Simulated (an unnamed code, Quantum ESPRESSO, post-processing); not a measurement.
# honeycomb BAs, layer by layer, part 5 of 7

Wanted: polarisability and band edges of honeycomb BAs, layer by layer.

Quantum ESPRESSO 7.5; plane-wave DFT, PBE, GBRV ultrasoft pseudopotentials; geometry by the unnamed code with PAW datasets.

So far. Step 7 (Bands along a path, 1 layer: no field): Along this path the valence top lies at K and the conduction bottom at K. Step 13 (Potential by pp.x, 2 layers): The slope in the vacuum is 0.100 eV/Å for an applied 0.10 V/Å, as it should be.

**14. Bands along a path, 2 layers: no field**

n2.f0.bands.in

```
&control
  prefix = 'n2.f0.bands'
  outdir = './out'
  pseudo_dir = './pseudo'
  calculation = 'bands'
  tefield = .true.
  dipfield = .true.
/
&system
  ibrav = 0
  nat = 4
  ntyp = 2
  ecutwfc = 40
  ecutrho = 200
  occupations = 'smearing'
  smearing = 'fd'
  degauss = 0.004
  edir = 3
  emaxpos = 0.97
  eopreg = 0.04
  eamp = 0.0
  nbnd = 12
/
&electrons
  conv_thr = 1e-07
  mixing_beta = 0.4
  electron_maxstep = 120
  mixing_mode = 'local-TF'
/
ATOMIC_SPECIES
  As  74.9216  as_pbe_v1.uspp.F.UPF
  B   10.8100  b_pbe_v1.4.uspp.F.UPF
CELL_PARAMETERS angstrom
  3.37170381494439 -0.00000000000000 0.00000000000000
  -1.68585190747219 2.91998115777875 0.00000000000000
  0.00000000000000 0.00000000000000 20.30000000000000
ATOMIC_POSITIONS crystal
  As  0.666666666667 0.333333333333 0.400825733910
  B   0.333333333333 0.666666666667 0.400546501444
  As  0.333333333333 0.666666666667 0.599174583488
  B   0.666666666667 0.333333333333 0.599453181159
K_POINTS crystal_b
4
  0.0000000000 0.0000000000 0.0000000000 12
  0.5000000000 0.0000000000 0.0000000000 12
  0.3333333333 0.3333333333 0.0000000000 12
  0.0000000000 0.0000000000 0.0000000000 1
```

Command:

```bash
> cp -r out/n2.f0.save out/n2.f0.bands.save
> cp out/n2.f0.xml out/n2.f0.bands.xml
> OMP_NUM_THREADS=1 mpirun -n 4 pw.x -nk 4 -in n2.f0.bands.in > n2.f0.bands.out
```

The log of the run:

```text
[banner, memory and clock lines left out]
Program PWSCF v.7.5 starts

          URL

     Presently no symmetry can be used with electric field

     Atomic positions and unit cell read from directory:
     ./out/n2.f0.bands.save/

     G-vector sticks info

     bravais-lattice index     =            0
     lattice parameter (alat)  =       6.3716  a.u.
     unit-cell volume          =    1348.7210 (a.u.)^3
     number of atoms/cell      =            4
     number of atomic types    =            2
     number of electrons       =        16.00
     number of Kohn-Sham states=           12
     kinetic-energy cutoff     =      40.0000  Ry
     charge density cutoff     =     200.0000  Ry
     Exchange-correlation=  SLA  PW   PBX  PBC
                           (   1   4   3   4   0   0   0)

     celldm(1)=   6.371597  celldm(2)=   0.000000  celldm(3)=   0.000000
     celldm(4)=   0.000000  celldm(5)=   0.000000  celldm(6)=   0.000000

     crystal axes: (cart. coord. in units of alat)
               a(1) = (   1.000000  -0.000000   0.000000 )
               a(2) = (  -0.500000   0.866025   0.000000 )
               a(3) = (   0.000000   0.000000   6.020695 )

     reciprocal axes: (cart. coord. in units 2 pi/alat)
               b(1) = (  1.000000  0.577350 -0.000000 )
               b(2) = (  0.000000  1.154701 -0.000000 )
               b(3) = ( -0.000000 -0.000000  0.166094 )

     PseudoPot. # 1 for As read from file:
     ./pseudo/as_pbe_v1.uspp.F.UPF
     Pseudo is Ultrasoft + core correction, Zval =  5.0
     Generated by new atomic code, or converted to UPF format
     Using radial grid of  875 points,  6 beta functions with:
                l(1) =   0
                l(2) =   0
                l(3) =   1
                l(4) =   1
                l(5) =   2
                l(6) =   2
     Q(r) pseudized with  8 coefficients,  rinner =    1.300   1.300   1.300
                                                       1.300   1.300

     PseudoPot. # 2 for B  read from file:
     ./pseudo/b_pbe_v1.4.uspp.F.UPF
     Pseudo is Ultrasoft + core correction, Zval =  3.0
     Generated by new atomic code, or converted to UPF format
     Using radial grid of  781 points,  4 beta functions with:
                l(1) =   0
                l(2) =   0
                l(3) =   1
                l(4) =   1
     Q(r) pseudized with  8 coefficients,  rinner =    1.100   1.100   1.100

     atomic species   valence    mass     pseudopotential
     As                5.00    74.92160     As( 1.00)
     B                 3.00    10.81000     B ( 1.00)

     No symmetry found

   Cartesian axes

     site n.     atom                  positions (alat units)
         1        As     tau(   1) = (   0.5000000   0.2886751   2.4132495  )
         2        B      tau(   2) = (  -0.0000000   0.5773503   2.4115683  )
         3        As     tau(   3) = (  -0.0000000   0.5773503   3.6074474  )
         4        B      tau(   4) = (   0.5000000   0.2886751   3.6091247  )

     number of k points=    37  Fermi-Dirac smearing, width (Ry)=  0.0040
                       cart. coord. in units 2pi/alat
        k(    1) = (   0.0000000   0.0000000   0.0000000), wk =   0.0540541
        k(    2) = (   0.0416667   0.0240563   0.0000000), wk =   0.0540541
        k(    3) = (   0.0833333   0.0481125   0.0000000), wk =   0.0540541
        k(    4) = (   0.1250000   0.0721688   0.0000000), wk =   0.0540541
        k(    5) = (   0.1666667   0.0962250   0.0000000), wk =   0.0540541
        k(    6) = (   0.2083333   0.1202813   0.0000000), wk =   0.0540541
        k(    7) = (   0.2500000   0.1443376   0.0000000), wk =   0.0540541
        k(    8) = (   0.2916667   0.1683938   0.0000000), wk =   0.0540541
        k(    9) = (   0.3333333   0.1924501   0.0000000), wk =   0.0540541
        k(   10) = (   0.3750000   0.2165064   0.0000000), wk =   0.0540541
        k(   11) = (   0.4166667   0.2405626   0.0000000), wk =   0.0540541
        k(   12) = (   0.4583333   0.2646189   0.0000000), wk =   0.0540541
        k(   13) = (   0.5000000   0.2886751   0.0000000), wk =   0.0540541
        k(   14) = (   0.4861111   0.3127314   0.0000000), wk =   0.0540541
        k(   15) = (   0.4722222   0.3367877   0.0000000), wk =   0.0540541
        k(   16) = (   0.4583333   0.3608439   0.0000000), wk =   0.0540541
        k(   17) = (   0.4444444   0.3849002   0.0000000), wk =   0.0540541
        k(   18) = (   0.4305556   0.4089564   0.0000000), wk =   0.0540541
        k(   19) = (   0.4166667   0.4330127   0.0000000), wk =   0.0540541
        k(   20) = (   0.4027778   0.4570690   0.0000000), wk =   0.0540541
        k(   21) = (   0.3888889   0.4811252   0.0000000), wk =   0.0540541
        k(   22) = (   0.3750000   0.5051815   0.0000000), wk =   0.0540541
        k(   23) = (   0.3611111   0.5292377   0.0000000), wk =   0.0540541
        k(   24) = (   0.3472222   0.5532940   0.0000000), wk =   0.0540541
        k(   25) = (   0.3333333   0.5773503   0.0000000), wk =   0.0540541
        k(   26) = (   0.3055556   0.5292377   0.0000000), wk =   0.0540541
        k(   27) = (   0.2777778   0.4811252   0.0000000), wk =   0.0540541
        k(   28) = (   0.2500000   0.4330127   0.0000000), wk =   0.0540541
        k(   29) = (   0.2222222   0.3849002   0.0000000), wk =   0.0540541
        k(   30) = (   0.1944444   0.3367877   0.0000000), wk =   0.0540541
        k(   31) = (   0.1666667   0.2886751   0.0000000), wk =   0.0540541
        k(   32) = (   0.1388889   0.2405626   0.0000000), wk =   0.0540541
        k(   33) = (   0.1111111   0.1924501   0.0000000), wk =   0.0540541
        k(   34) = (   0.0833333   0.1443376   0.0000000), wk =   0.0540541
        k(   35) = (   0.0555556   0.0962250   0.0000000), wk =   0.0540541
        k(   36) = (   0.0277778   0.0481125   0.0000000), wk =   0.0540541
        k(   37) = (   0.0000000   0.0000000   0.0000000), wk =   0.0540541

     Dense  grid:    64547 G-vectors     FFT dimensions: (  30,  30, 180)

     Smooth grid:    45989 G-vectors     FFT dimensions: (  25,  25, 160)

     The potential is recalculated from file :
     ./out/n2.f0.bands.save/charge-density

     negative rho (up, down):  2.117E-04 0.000E+00

     Adding external electric field

     Computed dipole along edir(3) :
        Dipole                0.0000 Ry au,          0.0000 Debye
        Dipole field          0.0000 Ry au,

        Potential amp.       -0.0000 Ry
        Total length         36.8270 bohr

     Starting wfcs are   16 randomized atomic wfcs

     Band Structure Calculation
     Davidson diagonalization with overlap

     ethr =  6.25E-10,  avg # of iterations = 44.5

     End of band structure calculation

          k = 0.0000 0.0000 0.0000 (  5705 PWs)   bands (ev):

   -15.2525 -15.1473  -5.7196  -4.8312  -2.8800  -2.8800  -2.8433  -2.8433
     2.3062   2.5067   2.7129   3.0276

          k = 0.0417 0.0241 0.0000 (  5763 PWs)   bands (ev):

   -15.2281 -15.1231  -5.6919  -4.8041  -3.0529  -3.0132  -2.9362  -2.8990
     2.3365   2.5787   2.7649   3.0565

          k = 0.0833 0.0481 0.0000 (  5801 PWs)   bands (ev):

   -15.1551 -15.0506  -5.6090  -4.7232  -3.5163  -3.4697  -3.0924  -3.0539
     2.4231   2.6457   2.7877   3.1395

          k = 0.1250 0.0722 0.0000 (  5803 PWs)   bands (ev):

   -15.0342 -14.9304  -5.4714  -4.5895  -4.1615  -4.1083  -3.3192  -3.2789
     2.5390   2.5478   2.6985   3.2806

          k = 0.1667 0.0962 0.0000 (  5813 PWs)   bands (ev):

   -14.8663 -14.7638  -5.2812  -4.9043  -4.8410  -4.4000  -3.5837  -3.5417
     2.3358   2.4495   2.7997   3.4801

          k = 0.2083 0.1203 0.0000 (  5817 PWs)   bands (ev):

   -14.6535 -14.5526  -5.6811  -5.6171  -5.0338  -4.1633  -3.8582  -3.8147
     2.0984   2.2299   3.0533   3.6910

          k = 0.2500 0.1443 0.0000 (  5807 PWs)   bands (ev):

   -14.3988 -14.3001  -6.4601  -6.3915  -4.7409  -4.1225  -4.0777  -3.8781
     1.8639   2.0064   3.1210   3.3690

          k = 0.2917 0.1684 0.0000 (  5775 PWs)   bands (ev):

   -14.1073 -14.0116  -7.2155  -7.1443  -4.4013  -4.3624  -4.3167  -3.5496
     1.6497   1.8004   2.3786   3.0526

          k = 0.3333 0.1925 0.0000 (  5773 PWs)   bands (ev):

   -13.7876 -13.6963  -7.9257  -7.8532  -4.5684  -4.5219  -4.0225  -3.1857
     1.4618   1.6163   1.6586   2.3704

          k = 0.3750 0.2165 0.0000 (  5757 PWs)   bands (ev):

   -13.4557 -13.3706  -8.5657  -8.4943  -4.7339  -4.6869  -3.6176  -2.8010
     0.9516   1.3248   1.4808   1.7226

          k = 0.4167 0.2406 0.0000 (  5755 PWs)   bands (ev):

   -13.1408 -13.0653  -9.0996  -9.0325  -4.8548  -4.8074  -3.2146  -2.4261
     0.3455   1.1446   1.2163   1.3802

          k = 0.4583 0.2646 0.0000 (  5772 PWs)   bands (ev):

   -12.8966 -12.8337  -9.4705  -9.4110  -4.9284  -4.8807  -2.8777  -2.1251
    -0.1090   0.7150   1.1512   1.3161

          k = 0.5000 0.2887 0.0000 (  5762 PWs)   bands (ev):

   -12.8001 -12.7447  -9.6066  -9.5521  -4.9530  -4.9053  -2.7342  -2.0035
    -0.2874   0.5454   1.1294   1.2949

          k = 0.4861 0.3127 0.0000 (  5760 PWs)   bands (ev):

   -12.7939 -12.7387  -9.6011  -9.5468  -5.0047  -4.9558  -2.7247  -1.9945
    -0.2886   0.5419   1.1996   1.3642

          k = 0.4722 0.3368 0.0000 (  5762 PWs)   bands (ev):

   -12.7754 -12.7208  -9.5847  -9.5311  -5.1518  -5.1000  -2.6961  -1.9674
    -0.2924   0.5310   1.4024   1.5647

          k = 0.4583 0.3608 0.0000 (  5746 PWs)   bands (ev):

   -12.7451 -12.6916  -9.5581  -9.5055  -5.3749  -5.3190  -2.6486  -1.9226
    -0.3003   0.5113   1.7182   1.8776

          k = 0.4444 0.3849 0.0000 (  5742 PWs)   bands (ev):

   -12.7036 -12.6516  -9.5222  -9.4711  -5.6501  -5.5897  -2.5822  -1.8605
    -0.3143   0.4809   2.1228   2.2794

          k = 0.4306 0.4090 0.0000 (  5732 PWs)   bands (ev):

   -12.6521 -12.6023  -9.4787  -9.4298  -5.9542  -5.8894  -2.4972  -1.7820
    -0.3372   0.4368   2.5925   2.7467

          k = 0.4167 0.4330 0.0000 (  5720 PWs)   bands (ev):

   -12.5923 -12.5454  -9.4300  -9.3839  -6.2669  -6.1982  -2.3938  -1.6885
    -0.3720   0.3761   3.1052   3.2575

          k = 0.4028 0.4571 0.0000 (  5710 PWs)   bands (ev):

   -12.5264 -12.4833  -9.3794  -9.3373  -6.5705  -6.4981  -2.2724  -1.5829
    -0.4208   0.2953   3.6385   3.7889

          k = 0.3889 0.4811 0.0000 (  5720 PWs)   bands (ev):

   -12.4576 -12.4196  -9.3316  -9.2948  -6.8482  -6.7725  -2.1338  -1.4715
    -0.4825   0.1921   4.1621   4.3126

          k = 0.3750 0.5052 0.0000 (  5722 PWs)   bands (ev):

   -12.3903 -12.3589  -9.2923  -9.2623  -7.0835  -7.0050  -1.9791  -1.3684
    -0.5469   0.0651   4.5544   4.7871

          k = 0.3611 0.5292 0.0000 (  5744 PWs)   bands (ev):

   -12.3305 -12.3074  -9.2664  -9.2449  -7.2611  -7.1800  -1.8105  -1.3064
    -0.5839  -0.0845   4.4949   5.1088

          k = 0.3472 0.5533 0.0000 (  5758 PWs)   bands (ev):

   -12.2855 -12.2729  -9.2548  -9.2434  -7.3692  -7.2865  -1.6327  -1.3329
    -0.5459  -0.2512   4.4132   5.3513

          k = 0.3333 0.5774 0.0000 (  5736 PWs)   bands (ev):

   -12.2640 -12.2640  -9.2500  -9.2500  -7.4043  -7.3211  -1.4581  -1.4581
    -0.4202  -0.4202   4.3854   5.4298

          k = 0.3056 0.5292 0.0000 (  5728 PWs)   bands (ev):

   -12.3526 -12.3238  -9.2222  -9.1980  -7.2844  -7.2030  -1.8813  -1.3123
    -0.5571  -0.0113   4.4875   5.2507

          k = 0.2778 0.4811 0.0000 (  5728 PWs)   bands (ev):

   -12.5947 -12.5398  -9.0432  -8.9985  -6.9862  -6.9086  -2.4023  -1.6662
    -0.1688   0.5108   4.7285   4.8921

          k = 0.2500 0.4330 0.0000 (  5734 PWs)   bands (ev):

   -12.9474 -12.8744  -8.6836  -8.6263  -6.5785  -6.5051  -2.9479  -2.1610
     0.4160   1.1089   4.4477   4.4785

          k = 0.2222 0.3849 0.0000 (  5744 PWs)   bands (ev):

   -13.3482 -13.2640  -8.1747  -8.1112  -6.1003  -6.0315  -3.4802  -2.6637
     1.0851   1.7679   4.0408   4.0679

          k = 0.1944 0.3368 0.0000 (  5761 PWs)   bands (ev):

   -13.7505 -13.6592  -7.5522  -7.4864  -5.5774  -5.5134  -3.9766  -3.1390
     1.8130   2.4742   3.6673   3.6921

          k = 0.1667 0.2887 0.0000 (  5767 PWs)   bands (ev):

   -14.1263 -14.0302  -6.8433  -6.7777  -5.0319  -4.9731  -4.4230  -3.5696
     2.5792   3.1924   3.3671   3.3744

          k = 0.1389 0.2406 0.0000 (  5787 PWs)   bands (ev):

   -14.4591 -14.3598  -6.0704  -6.0069  -4.8103  -4.4883  -4.4349  -3.9453
     3.0811   3.0823   3.3178   3.4013

          k = 0.1111 0.1925 0.0000 (  5807 PWs)   bands (ev):

   -14.7396 -14.6380  -5.2583  -5.2094  -5.1216  -4.2590  -3.9756  -3.9276
     2.8713   2.9182   3.0180   3.6234

          k = 0.0833 0.1443 0.0000 (  5799 PWs)   bands (ev):

   -14.9620 -14.8587  -5.3893  -4.5162  -4.4331  -4.3851  -3.5273  -3.4840
     2.6470   2.8045   2.8844   3.3671

          k = 0.0556 0.0962 0.0000 (  5781 PWs)   bands (ev):

   -15.1228 -15.0184  -5.5722  -4.6873  -3.6850  -3.6367  -3.1777  -3.1382
     2.4623   2.7202   2.8384   3.1787

          k = 0.0278 0.0481 0.0000 (  5787 PWs)   bands (ev):

   -15.2200 -15.1150  -5.6826  -4.7951  -3.1069  -3.0663  -2.9559  -2.9185
     2.3465   2.5989   2.7784   3.0661

          k = 0.0000 0.0000 0.0000 (  5705 PWs)   bands (ev):

   -15.2525 -15.1473  -5.7196  -4.8312  -2.8800  -2.8800  -2.8433  -2.8433
     2.3062   2.5067   2.7129   3.0276

     XML data file, pseudopotentials, collected wavefunctions

```

Read from the output:

| Property | Result |
| --- | --- |
| dipole along the normal | 0 e·Å |
| valence top, on the run's zero | -1.306 eV |
| conduction bottom, on the run's zero | -0.5839 eV |
| gap by band count | 0.7225 eV |

Band numbers count within the set of bands kept for display. Electronic bands along the path, in eV, zero at the highest filled level of the SCF mesh; v1 is the highest filled band, c1 the lowest empty one:

| point | v4 | v3 | v2 | v1 | c1 | c2 | c3 | c4 |
| --- | --- | --- | --- | --- | --- | --- | --- | --- |
| Γ | -1.42 | -1.42 | -1.39 | -1.39 | 3.76 | 3.96 | 4.17 | 4.49 |
| halfway | -3.28 | -2.66 | -2.62 | -2.42 | 3.32 | 3.46 | 4.58 | 4.83 |
| M | -3.49 | -3.45 | -1.28 | -0.55 | 1.17 | 2.00 | 2.59 | 2.75 |
| halfway | -4.81 | -4.74 | -0.94 | -0.23 | 1.09 | 1.83 | 4.56 | 4.72 |
| K | -5.95 | -5.86 | 0.00 | 0.00 | 1.04 | 1.04 | 5.84 | 6.89 |
| halfway | -3.57 | -3.51 | -2.96 | -2.11 | 4.04 | 4.65 | 4.83 | 4.83 |
| Γ | -1.42 | -1.42 | -1.39 | -1.39 | 3.76 | 3.96 | 4.17 | 4.49 |

The electronic bands as a text plot (rows in eV, shown from -7.8 to 2.8 only):

```
    2.5 |               +++++++               ++++
    2.1 |                  ++++++++         ++++
    1.6 |                ++        ++++   ++
    1.2 |                  ++++++++++  +++  ++
    0.8 |                            ++++ ++
    0.3 |                              ** **
   -0.1 |                         ***** **  **
   -0.6 |                  *******   ***  **  **
   -1.0 |                **     *****       **  **
   -1.4 |****           *  *****              **              ***
   -1.9 |   *****   **** **                     ****      ****
   -2.3 |      *****    *                         ********  **
   -2.8 |    ***********                            ********
   -3.2 |******** **  *******                         **  *******
   -3.7 |      ***         ******                   **  **
   -4.1 |******  *              **                **      *******
   -4.5 |                         **            **    **
   -5.0 |         **               **         **
   -5.4 |                            **     **      **
   -5.9 |           **                 *****      **
   -6.3 |             **                          **
   -6.7 |                                       **
   -7.2 |               *                     **
   -7.6 |                **          *********
         Γ                   M           K                      Γ
```

Along this path the valence top lies near K and the conduction bottom near K.

**15. Polarisability from the dipole between 0 and 0.1 V/A, 2 layers**

This step gave:

* change of slope in the vacuum: 0.09999 eV/Å
* polarisability a cell: 4.647 Å³
* sheet polarisability 4πα/A: 5.931 Å

The change of the potential energy, second field less first by z:

z (Å), change of the potential energy, second field less first (eV) and a bar from the least value:
```
        0     -0.359 ######
        1     -0.618 
        2     -0.518 ##
        3     -0.418 #####
        4     -0.318 #######
        5     -0.219 ##########
        6     -0.124 ############
        7     -0.059 ##############
        8     -0.046 ##############
        9     -0.039 ##############
       10     -0.007 ###############
       11      0.033 ################
       12      0.044 ################
       13      0.051 #################
       14      0.100 ##################
       15      0.190 ####################
       16      0.289 #######################
       17      0.389 #########################
       18      0.489 ############################
       19      0.589 ##############################
       20      0.142 ###################
```

[end of part 5 of 7]

[Logs are printed without paths, hosts, clocks, repeated set-up lines and the standing remarks that a program may print on its own settings, such as how far it seeks lower states.]

[Hosts, paths, dates, database ids (printed as entryN), source tags and the programs' standing remarks are cut or masked in the printed files.]

[Maps of the electrostatic potential energy from the unnamed code leave out the sawtooth potential of an applied field or a dipole correction, so their vacuum need not be flat; planar profiles and work functions include it.]
